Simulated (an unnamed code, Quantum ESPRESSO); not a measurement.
# Cu(100), 3 layers, 2×2 cell, C on a bridge site: simulated STM images, part 2 of 2

Aim: filled- and empty-state images of Cu(100), 3 layers, 2×2 cell, C on a bridge site in the Tersoff-Hamann picture.

Quantum ESPRESSO 7.5; plane-wave DFT, LDA, GBRV ultrasoft pseudopotentials; geometry and cross-check by the unnamed code with PAW datasets.

So far. Step 2 (Geometry from the unnamed code): The relaxation lowers the energy by 63 meV an atom. Held were the atoms numbered 1, 2, 3 and 4; the forces quoted are those on the free ones. Step 4 (Potential by pp.x): The vacuum slopes by 74 meV/Å, alike on both sides: the field of the images of an uncorrected polar slab, so these levels are no clean work functions.

### 7. Image for the window 0 to 0.5 eV

File ildos1.in:

```
&inputpp
  prefix = 'nscf'
  outdir = './out'
  filplot = 'ildos1.dat'
  plot_num = 10
  emin = 0.4134
  emax = 0.9134
/
```

Started as:

```console
$ OMP_NUM_THREADS=1 mpirun -n 4 pp.x -in ildos1.in > ildos1.out
```

Numbers from this step:

| Item | Value |
| --- | --- |
| corrugation, 0 to 0.5 eV, current set at 2.5 Å | 1.352 Å |
| decay constant κ of the states from 0 to 0.5 eV (the density falls as exp(−2κz)) | 1.360 Å⁻¹ |

Window 0 to 0.5 eV. Planar mean of the window's density against height over the top atom:

```
height over the top atom (Å)  planar mean of the window's density (e/Å³)
                        1.50                                      9.1e-4
                        1.70                                      5.3e-4
                        1.90                                      3.0e-4
                        2.10                                      1.8e-4
                        2.30                                      1.0e-4
                        2.50                                      5.9e-5
                        2.70                                      3.4e-5
                        2.90                                      2.0e-5
                        3.10                                      1.1e-5
                        3.30                                      6.6e-6
                        3.50                                      3.8e-6
                        3.70                                      2.2e-6
                        3.90                                      1.3e-6
                        4.10                                      7.6e-7
                        4.30                                      4.8e-7
                        4.50                                      3.1e-7
                        4.70                                      1.8e-7
                        4.90                                      8.0e-8
```

Density over a1 and a2. Window 0 to 0.5 eV about the Fermi level; constant height, 2.5 Å over the top atom.

Ten even steps from '_' (0.11 × 1e-4 e/Å³) to '@' (2.25 × 1e-4 e/Å³), each cell a mean:
```
--==**##%%%%@@@@@@@@%%##**++==--::....______________....::::
--==++**##%%%%%%%%%%####**++==--::....________________....::
--====++**##########****++==--::::....________________....::
::--====++++********++++==----::....__________________......
::::----======++++====------::......____________________....
....::::----------------::::......______________________....
......::::::::::::::::::::........________________________..
............::::::::............____________________________
__..........................________________________________
______....................__________________________________
______....................__________________________________
______..................____________________________________
____........................________________________________
..............................______________________________
........::::::::::::::::........__________________________..
....::::::----------::::::........________________________..
..::::----==========------::::......____________________....
::----====++++++++++++==----::::....____________________....
::--==++******####****++++==--::....__________________....::
--==++**####%%%%%%%%##**++====--::....________________....::
--==++####%%@@@@@@@@%%##**++==--::....________________..::::
--++**##%%@@@@@@@@@@%%##**++==--::....______________....::::
```
Columns: a1 from 0 to 0.979; rows upwards: a2 from 0 to 0.978.

Tip height over the top atom over a1 and a2. Window 0 to 0.5 eV about the Fermi level; constant current, set by the mean density at 2.5 Å.

Ten even steps from '0' (1.63 Å) to '9' (2.94 Å), each cell a mean:
```
788999999999988776542100134567
788999999999988766542100134567
778899999999887765432100124566
778888999888877665432100123456
667788888888776654332100123455
566777777777766554322111123445
556666777666665544322111123344
455566666666555443322212223344
445555555555554443322222223334
444455555555444433332222223334
444445555554444433332222223333
444455555554444433332222223333
444555555555544433322222223334
455555666555554443322222223334
555666666666655543322211223344
566677777777665544322111123345
667777888877766554332111123445
677888888888877655432100123456
778889999998887665432100123456
788999999999887765432100124566
788999999999988766542100134567
888999999999988776542100134567
```
Columns: a1 from 0 to 0.979; rows upwards: a2 from 0 to 0.978.

### 8. Image for the window -1.5 to 0 eV

File ildos2.in:

```
&inputpp
  prefix = 'nscf'
  outdir = './out'
  filplot = 'ildos2.dat'
  plot_num = 10
  emin = -1.0866
  emax = 0.4134
/
```

Started as:

```console
$ OMP_NUM_THREADS=1 mpirun -n 4 pp.x -in ildos2.in > ildos2.out
```

This step gave:

- corrugation, -1.5 to 0 eV, current set at 2.5 Å: 1.060 Å
- decay constant κ of the states from -1.5 to 0 eV (the density falls as exp(−2κz)): 1.380 Å⁻¹

Window -1.5 to 0 eV. Table of planar mean of the window's density by height over the top atom:

```
height over the top atom (Å)  planar mean of the window's density (e/Å³)
                        1.50                                     0.00225
                        1.70                                     0.00130
                        1.90                                      7.4e-4
                        2.10                                      4.3e-4
                        2.30                                      2.4e-4
                        2.50                                      1.4e-4
                        2.70                                      7.9e-5
                        2.90                                      4.5e-5
                        3.10                                      2.5e-5
                        3.30                                      1.4e-5
                        3.50                                      8.6e-6
                        3.70                                      5.6e-6
                        3.90                                      3.6e-6
                        4.10                                      1.8e-6
                        4.30                                      3.7e-7
                        4.50                                     -2.7e-7
                        4.70                                     -6.3e-8
                        4.90                                      5.3e-7
```

Tip height over the top atom over a1 and a2. Window -1.5 to 0 eV about the Fermi level; constant current, set by the mean density at 2.5 Å.

Values in Å, 12 rows by 16 columns, each cell a mean:
```
2.69 2.81 2.88 2.92 2.92 2.89 2.84 2.73 2.62 2.48 2.35 2.26 2.25 2.31 2.43 2.58
2.63 2.73 2.80 2.84 2.84 2.81 2.76 2.66 2.56 2.42 2.30 2.20 2.20 2.26 2.37 2.51
2.49 2.59 2.66 2.70 2.71 2.67 2.62 2.53 2.42 2.30 2.20 2.12 2.11 2.16 2.27 2.38
2.31 2.40 2.46 2.50 2.51 2.47 2.43 2.33 2.25 2.17 2.09 2.04 2.02 2.08 2.14 2.22
2.14 2.21 2.22 2.25 2.26 2.23 2.22 2.16 2.11 2.04 2.00 1.96 1.96 1.98 2.02 2.08
2.06 2.08 2.10 2.09 2.09 2.09 2.09 2.07 2.03 1.99 1.96 1.94 1.94 1.95 1.98 2.02
2.07 2.10 2.11 2.12 2.12 2.11 2.11 2.08 2.05 2.00 1.97 1.94 1.94 1.96 1.99 2.03
2.18 2.25 2.28 2.32 2.32 2.30 2.26 2.20 2.14 2.06 2.02 1.98 1.98 2.00 2.05 2.11
2.36 2.45 2.53 2.56 2.57 2.53 2.49 2.39 2.29 2.21 2.12 2.06 2.05 2.10 2.17 2.26
2.53 2.63 2.70 2.74 2.76 2.71 2.66 2.57 2.46 2.33 2.23 2.14 2.13 2.19 2.30 2.41
2.65 2.75 2.82 2.86 2.87 2.84 2.78 2.69 2.59 2.44 2.31 2.22 2.21 2.28 2.39 2.54
2.71 2.82 2.89 2.93 2.93 2.90 2.85 2.74 2.63 2.48 2.36 2.27 2.26 2.31 2.44 2.58
```
Columns: a1 from 0 to 0.979; rows upwards: a2 from 0 to 0.978.

### 9. The same in the unnamed code

A second code with its own PAW datasets, on the same atoms.

Level of this step: plane-wave DFT, PBE, unnamed-code PAW (unnamed code).

File input.yaml:

```yaml
crystal:
  lattice:
    - [5.1053109602, 0.0, 0.0]
    - [0.0, 5.1053109602, 0.0]
    - [0.0, 0.0, 20.61]
  atoms:
    - { symbol: Cu, position: [0.0, 0.0, 0.3639010189] }
    - { symbol: Cu, position: [0.0, 0.5, 0.3639010189] }
    - { symbol: Cu, position: [0.5, 0.0, 0.3639010189] }
    - { symbol: Cu, position: [0.5, 0.5, 0.3639010189] }
    - { symbol: Cu, position: [0.25, 0.2491707659, 0.4500626246] }
    - { symbol: Cu, position: [0.25, 0.7508292341, 0.4500626246] }
    - { symbol: Cu, position: [0.75, 0.2502020871, 0.4495023798] }
    - { symbol: Cu, position: [0.75, 0.7497979129, 0.4495023798] }
    - { symbol: Cu, position: [-0.0173624674, 0.0, 0.5382784493] }
    - { symbol: Cu, position: [-0.0012797793, 0.5, 0.5374476047] }
    - { symbol: Cu, position: [0.5173624674, 0.0, 0.5382784493] }
    - { symbol: Cu, position: [0.5012797793, 0.5, 0.5374476047] }
    - { symbol: C, position: [0.25, 0.0, 0.5943662972] }
kpoints:
  mp_grid: { grid: [8, 8, 1] }
hamiltonian:
  xc: pbe
scf:
  occupations: { method: fermi_dirac, width: 0.05 }
  convergence: { dr2_threshold: 1.0e-08 }
output:
  band_densities:
    - { e_range: [-0.5, 0.0] }
    - { e_range: [0.0, 0.5] }
    - { e_range: [-1.5, 0.0] }
  write_potential: true
  write_density: true
  volumetric_format: npy
```

Started as:

```console
$ dft run input.yaml --threads 4 --pin off --max-ram 8192MiB --backend cpu --events-out ev --progress --plain --runs-dir out
```

Elapsed: 95 s, on 4 threads; peak memory 2.9 GiB; 6.1 min of CPU time.

This step gave:

| Item | Value |
| --- | --- |
| free energy | -79744.5404 eV |
| energy at zero smearing | -79744.5193 eV |
| smearing term TS | 0.04206 eV |
| Fermi energy | 0.9620 eV |
| corrugation, -0.5 to 0 eV, current set at 2.5 Å | 1.314 Å |
| corrugation, -0.5 to 0 eV, current set at 3.5 Å | 1.141 Å |
| decay constant κ of the states from -0.5 to 0 eV (the density falls as exp(−2κz)) | 1.323 Å⁻¹ |
| apparent barrier height (κ/0.512)², -0.5 to 0 eV | 6.665 eV |
| corrugation, 0 to 0.5 eV, current set at 2.5 Å | 1.356 Å |
| corrugation, 0 to 0.5 eV, current set at 3.5 Å | 0.8072 Å |
| decay constant κ of the states from 0 to 0.5 eV (the density falls as exp(−2κz)) | 1.299 Å⁻¹ |
| apparent barrier height (κ/0.512)², 0 to 0.5 eV | 6.431 eV |
| corrugation, -1.5 to 0 eV, current set at 2.5 Å | 1.017 Å |
| corrugation, -1.5 to 0 eV, current set at 3.5 Å | 0.8089 Å |

Tip height over the top atom over a1 and a2. Window -0.5 to 0 eV about the Fermi level; constant current, set by the mean density at 2.5 Å.

Ten even steps from '_' (1.68 Å) to '@' (2.99 Å), each cell a mean:
```
##%%%%@@@@@@@@@@@@@@@@@@@@@@@@@@%%%%####****++====----------====++****##
##%%%%%%@@@@@@@@@@@@@@@@@@@@@@%%%%%%####**++++====----::----====++++**##
####%%%%%%%%@@@@@@@@@@@@@@%%%%%%%%####****++====----::::::----====++****
**######%%%%%%%%%%%%%%%%%%%%%%######****++++==----::::::::::----==++++**
++****########%%%%%%%%%%########****++++====----::::......::::----====++
++++++******##############******++++++====--::::..............::::--====
======++++++++**********++++++++======----::::....__________....::::----
------==========++++++==========------::::......______________......::::
::::::::----------------------::::::::......______________________......
......::::::::::::::::::::::::::..........__________________________....
..............::::::::::................______________________________..
..........::::::::::::::::::............______________________________..
..::::::::::--------------::::::::::........______________________......
::::------==================------::::::......__________________......::
--======++++++++++++++++++++++======----::::......__________......::::--
==++++++**********************++++++====----::::......__......::::----==
++******######################******++++====--::::..........::::--====++
****######%%%%%%%%%%%%%%%%%%######****++++====--::::::..::::::--====++++
######%%%%%%%%@@@@@@@@@@%%%%%%%%######**++++====--::::::::::--====++++**
####%%%%%%@@@@@@@@@@@@@@@@@@%%%%%%######**++++==----::::::----==++++**##
##%%%%%%@@@@@@@@@@@@@@@@@@@@@@%%%%%%####****++====----------====++****##
##%%%%@@@@@@@@@@@@@@@@@@@@@@@@@@%%%%####****++====----------====++****##
```
Columns: a1 from 0 to 0.972; rows upwards: a2 from 0 to 0.972.

Tip height over the top atom over a1 and a2. Window -0.5 to 0 eV about the Fermi level; constant current, set by the mean density at 3.5 Å.

Ten even steps from '_' (2.76 Å) to '@' (3.89 Å), each cell a mean:
```
%%%%%%@@@@@@@@@@@@@@@@@@@@@@@@@@%%%%%%####****++++==========++++****####
##%%%%%%@@@@@@@@@@@@@@@@@@@@@@%%%%%%######****++++==========++++****####
##%%%%%%%%@@@@@@@@@@@@@@@@@@%%%%%%%%####****++++==============++++****##
######%%%%%%%%%%@@@@@@%%%%%%%%%%######****++++====----------====++++****
**########%%%%%%%%%%%%%%%%%%########****++++====--------------====++++**
++******######################******++++++====----::::::::::----====++++
++++++**************************++++++====----::::..........::::----====
======++++++++**********++++++++======----::::::..............::::::----
----==========++++++++++==========----::::::....______________....::::::
::--------==================--------::::......__________________......::
::::----------==========----------::::......______________________......
::::--------==============--------::::::......__________________......::
------==========================------::::......______________......::::
--======++++++++++++++++++++++======----::::::......______......::::::--
==++++++**********************++++++====----::::::..........::::::----==
++++******##################******++++++====----::::::::::::::----====++
****########%%%%%%%%%%%%%%########****++++====------::::::------====++++
######%%%%%%%%%%%%%%%%%%%%%%%%%%######****++++====----------====++++****
####%%%%%%%%@@@@@@@@@@@@@@%%%%%%%%######****++++====------====++++****##
##%%%%%%@@@@@@@@@@@@@@@@@@@@@@%%%%%%######****++++==========++++****####
%%%%%%@@@@@@@@@@@@@@@@@@@@@@@@@@%%%%%%####****++++==========++++****####
%%%%%%@@@@@@@@@@@@@@@@@@@@@@@@@@%%%%%%####****++++==========++++****####
```
Columns: a1 from 0 to 0.972; rows upwards: a2 from 0 to 0.972.

### 10. Self-consistent run, with smearing = mv

How much does a setting matter? One run is repeated with a change.

Level of this step: plane-wave DFT, LDA, GBRV ultrasoft pseudopotentials (Quantum ESPRESSO 7.5).

File scf.w0.in:

```
&control
  prefix = 'scf.w0'
  outdir = './out'
  pseudo_dir = './pseudo'
  calculation = 'scf'
  tprnfor = .true.
/
&system
  ibrav = 0
  nat = 13
  ntyp = 2
  ecutwfc = 40
  ecutrho = 200
  occupations = 'smearing'
  smearing = 'mv'
  degauss = 0.01
/
&electrons
  conv_thr = 1e-07
  mixing_beta = 0.4
  electron_maxstep = 120
  mixing_mode = 'local-TF'
/
ATOMIC_SPECIES
  Cu  63.5460  cu_lda_v1.2.uspp.F.UPF
  C   12.0110  c_lda_v1.2.uspp.F.UPF
CELL_PARAMETERS angstrom
  5.10531096020000 0.00000000000000 0.00000000000000
  0.00000000000000 5.10531096020000 0.00000000000000
  0.00000000000000 0.00000000000000 20.61000000000000
ATOMIC_POSITIONS crystal
  Cu  0.000000000000 0.000000000000 0.363901018900
  Cu  0.000000000000 0.500000000000 0.363901018900
  Cu  0.500000000000 0.000000000000 0.363901018900
  Cu  0.500000000000 0.500000000000 0.363901018900
  Cu  0.250000000000 0.249170765928 0.450062624627
  Cu  0.250000000000 0.750829234072 0.450062624627
  Cu  0.750000000000 0.250202087067 0.449502379770
  Cu  0.750000000000 0.749797912933 0.449502379770
  Cu  -0.017362467417 0.000000000000 0.538278449291
  Cu  -0.001279779258 0.500000000000 0.537447604733
  Cu  0.517362467417 0.000000000000 0.538278449291
  Cu  0.501279779258 0.500000000000 0.537447604733
  C   0.250000000000 0.000000000000 0.594366297196
K_POINTS automatic
  4 4 1 0 0 0
```

Started as:

```console
$ OMP_NUM_THREADS=1 mpirun -n 4 pw.x -nk 1 -in scf.w0.in > scf.w0.out
```

Beside the run it was changed from:

```
        quantity   this run  unchanged run  difference
free energy (eV)  -66032.78      -66032.81       0.030
  SCF iterations         19             20
```

The free energy moves by +2.3 meV an atom.

### 11. Outcome

```yaml
corrugation_minus_0p5_to_0_ev_current_set_at_2p5_a: 1.31 Å
corrugation_0_to_0p5_ev_current_set_at_2p5_a: 1.35 Å
corrugation_minus_1p5_to_0_ev_current_set_at_2p5_a: 1.06 Å
```

In words: The largest range of heights, 1.35 Å, belongs to the window 0 to 0.5 eV. For filled states (-0.5 to 0 eV) the brightest point lies 0.0 Å, in the plane, from a top C atom, and the map's contrast (largest over least) is 71. For empty states (0 to 0.5 eV) the brightest point lies 0.0 Å, in the plane, from a top C atom, and the map's contrast (largest over least) is 24. Corrugations from the two codes differ by at most 0.04 Å. The unnamed code ran under PBE. The images are Tersoff-Hamann maps for an s-wave tip at heights below those of a real microscope, with no tip-induced band bending.

[Logs are printed without paths, hosts, clocks, repeated set-up lines and the standing remarks that a program may print on its own settings, such as how far it seeks lower states.]

[Hosts, paths, dates, database ids (printed as entryN), source tags and the programs' standing remarks are cut or masked in the printed files.]

[Maps of the electrostatic potential energy from the unnamed code leave out the sawtooth potential of an applied field or a dipole correction, so their vacuum need not be flat; planar profiles and work functions include it.]
